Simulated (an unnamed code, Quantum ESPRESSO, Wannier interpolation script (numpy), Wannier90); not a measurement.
# 2H CrTe2 monolayer in the unnamed code and in Quantum ESPRESSO with Wannier90, part 2 of 2

Aim: run one cell of 2H CrTe2 monolayer through two programs and see how far the Hall conductivities agree.

unnamed code, and Quantum ESPRESSO with Wannier90; PBE, plane waves, spinors with spin–orbit coupling; Wannier interpolation.

So far. Step 7 (Berry-phase sums): On the meshes from coarse to fine the spin Hall component z:xy at 100 K reads -0.013, -0.025 and -0.024 (hbar/e) e²/h. The value is small, and the last step changes it by about 8.6e-4. Step 8 (The state with spin–orbit coupling, Quantum ESPRESSO): The run ends ferromagnetic, in the typed pattern.

## 11. Wannier90

The subspace is chosen for smoothness across the zone with the frozen states kept; with no localisation steps the functions are the projections of the trial orbitals on that subspace.

w.win

```
num_wann = 28
num_bands = 94
exclude_bands = 1-28
dis_win_max = 19.76
dis_froz_max = 4.35
dis_num_iter = 100
dis_conv_tol = 1e-7
dis_mix_ratio = 0.8
num_iter = 0
conv_tol = 1e-6
conv_window = 4
num_print_cycles = 50
guiding_centres = true
spinors = true
spn_formatted = true
write_u_matrices = true
begin projections
f=0.000000,-0.000000,0.500000:s;d
f=0.333333,0.666667,0.601989:s;p
f=0.333333,0.666667,0.398011:s;p
end projections
begin unit_cell_cart
ang
 3.65891134 -0.00000000 0.00000000
 -1.82945567 3.16871017 0.00000000
 0.00000000 0.00000000 16.59000000
end unit_cell_cart
begin atoms_frac
Cr 0.00000000 -0.00000000 0.50000000
Te 0.33333333 0.66666667 0.60198881
Te 0.33333333 0.66666667 0.39801119
end atoms_frac
mp_grid = 4 4 1
begin kpoints
 0.0000000000 0.0000000000 0.0000000000
 0.0000000000 0.2500000000 0.0000000000
 0.0000000000 0.5000000000 0.0000000000
 ... (the rest of the uniform mesh)
end kpoints
```

Started as:

```bash
> OMP_NUM_THREADS=1 mpirun -n 4 wannier90.x w > wannier90.out
```

Wannier90's subspace iteration was stopped at its cap, which is common practice; the check of the interpolation is the first test of the model.

This step gave:

| Item | Value |
| --- | --- |
| gauge-invariant spread | 35.15 Å² |
| diagonal spread | 0.08281 Å² |
| off-diagonal spread | 13.73 Å² |
| total spread | 48.96 Å² |

Interpolated by postw90 (geninterp) along a path through the zone, the model misses the run's bands near the Fermi energy by 29 meV r.m.s. (175 meV at most).

## 12. Berry-phase sums

The same sums are made on Wannier90's model.

A script takes Wannier90's subspace and gauge as they are, with no iterations of its own, and reads the exact spin matrices. Pairs of states closer than 0.02 eV are damped in the spin and orbital sums (the key broadening serves the optics alone). Meshes are rounded to multiples of the Wannier mesh, and the results are averaged over the point group, which imposes its zeros and equalities. The cell holds 16.6 Å along the normal, vacuum included. Logs give S/cm of that cell; tables and results give the sheet's conductance, and components with a current or field along the normal have no meaning. The axis is that of the majority spin, which the programs print as a positive magnetization.

berry.in

```
seed = w
model = wannier90
reduce_mesh = true
fermi_energy = 1.35360
temperature = 100
threads = 4
electrons = 18
moments = -0.000 0.000 2.474  0.000 -0.000 -0.186  -0.000 0.000 -0.186
meshes = 52 52 1  112 112 1  164 164 1
outer_window = -11.33 19.76
frozen_window = -11.33 4.35
broadening = 0.2
plane = -0.5 -0.5 -0.0  1 0 0  0 1 0
plane_points = 61
node_window = 0.2
node_mesh = 14
```

Started as:

```bash
> python berry.py berry.in
```

Run time: 6.2 s. Hardware: 4 threads; peak memory 0.14 GiB; 17 s of CPU time.

The model follows the run's bands within 1.5 eV of the Fermi energy to 29 meV r.m.s. and 175 meV at worst, inside the 50 and 400 meV that were set as limits.

On the meshes from coarse to fine the Hall conductance at 100 K reads -0.162, -0.146 and -0.148 e²/h. The last step changes it by about 2 %.

On the meshes from coarse to fine the spin Hall component z:xy at 100 K reads 0.059, 0.056 and 0.057 (hbar/e) e²/h. The value is small, and the last step changes it by about 8.6e-4.

## 13. Side by side

Potentials: norm-conserving in the unnamed code, norm-conserving in Quantum ESPRESSO (PseudoDojo in both, but not the same files for Te). Cutoffs 1020 and 1088.5 eV, self-consistent meshes 7×7×1 and 7×7×1, smearing 0.05 and 0.136 eV.

| quantity | unnamed code | Quantum ESPRESSO |
| --- | --- | --- |
| Hall conductivity, xy (e²/h) | -0.113 | -0.148 |
| spin Hall conductivity ((hbar/e) e²/h) | -0.024 | 0.057 |
| miss along the path near the Fermi energy, r.m.s. (eV) | 0.02963 | 0.0293 |

The runs together. Table of anomalous Hall conductivity by shift of the Fermi energy, zero at the neutral filling:

```csv
shift of the Fermi energy (eV),unnamed code (e²/h),Quantum ESPRESSO (e²/h)
-1.50,1.24,1.92
-1.40,1.54,1.07
-1.30,0.501,-0.035
-1.20,0.656,0.489
-1.10,0.841,0.891
-1.00,0.04,0.084
-0.90,-0.971,-1.05
-0.80,0.639,0.65
-0.65,1.36,1.51
-0.55,1.35,1.47
-0.45,0.132,0.149
-0.35,0.098,0.122
-0.25,0.079,0.079
-0.15,0.029,0.033
-0.05,-0.066,-0.127
0.00,-0.113,-0.149
0.05,-0.117,-0.087
0.15,-0.101,-0.007
0.25,-0.081,0.003
0.35,-0.09,-0.02
0.45,-0.106,-0.049
0.55,-0.127,-0.079
0.65,-0.176,-0.128
0.80,-0.222,-0.188
0.90,-0.242,-0.221
1.00,0.463,2.16
1.10,-1.72,-1.16
1.20,-0.617,-0.702
1.30,-0.714,-0.878
1.40,-0.707,-0.717
1.50,-0.74,-0.701
```

## 14. A check by hand

The log gives -34.7 S/cm for a cell 16.59 Å high. A sheet's conductance is that value times the height: -34.7 S/cm × 16.59×10⁻⁸ cm = -0.575×10⁻⁵ S. One quantum is e²/h = 3.874×10⁻⁵ S, so the sheet carries -0.148 e²/h, whatever the vacuum.

## 15. Summary of results

```
Hall conductivity, xy, unnamed           : -0.113 e²/h
Hall conductivity, xy, Quantum ESPRESSO  : -0.148 e²/h
spin Hall conductivity, unnamed          : -0.024 (hbar/e) e²/h
spin Hall conductivity, Quantum ESPRESSO : 0.057 (hbar/e) e²/h
```

What this shows: The Hall conductivities, -0.113 and -0.148, differ by 24 % of the larger, more than the last mesh step of either sum. The cause can lie in the models or in the self-consistent states themselves; these runs don't tell which. The spin Hall conductivities, -0.024 and 0.057, differ by 142 % of the larger, more than the last mesh step of either sum. The cause can lie in the models or in the self-consistent states themselves; these runs don't tell which. In doubt for the unnamed code: the Hall value (on a common mesh another Wannier model of this state gives 0.0285 against -0.112 for one component) and the spin Hall value (on a common mesh another Wannier model of this state gives -0.205 against -0.0253 for one component). A shift of the Fermi energy by ±0.1 eV moves the largest component of the unnamed-code model between -0.117 and -0.009 e²/h, so doping, disorder or another functional can change it much. In doubt for Quantum ESPRESSO: the spin Hall value (on a common mesh the model from a second program gives -0.0244 against 0.0565 for one component). Over the scan the two curves (xy) lie furthest apart at a shift of 1.00 eV (0.463 against 2.16), which is 79 % of the larger curve's peak. Both models are summed by one script on like meshes, so this tests the states and the Wannier functions, not the sum. The spin operators differ too: projected for the unnamed code, exact for Quantum ESPRESSO. The self-consistent runs give net moments of 2.07 and 2.07 μB a cell. In the results only the spin Hall component with the spin along the moments is given; where spin–orbit splittings are small, it also hangs on the damping of close pairs (0.02 eV here). Only the intrinsic part is computed; wherever there are carriers, scattering adds side-jump and skew parts of either sign. The typed magnetic state was kept; it was not shown to be the lowest, and a real sample may order otherwise.

[Logs and program files are shortened in this print: banners, set-up blocks, solver, clock and traceback lines can be left out without a mark of their own.]

[Logs are printed without paths, hosts, clocks, repeated set-up lines and the standing remarks that a program may print on its own settings, such as how far it seeks lower states.]

[Hosts, paths, dates, database ids (printed as entryN), source tags and the programs' standing remarks are cut or masked in the printed files.]

[Where a cell is said to come from a database of computed structures, the database is the Materials Project.]

[Lattice constants of own cells that a recipe calls measured were typed without a cited source.]

[This study's Quantum ESPRESSO runs used version 7.5.]
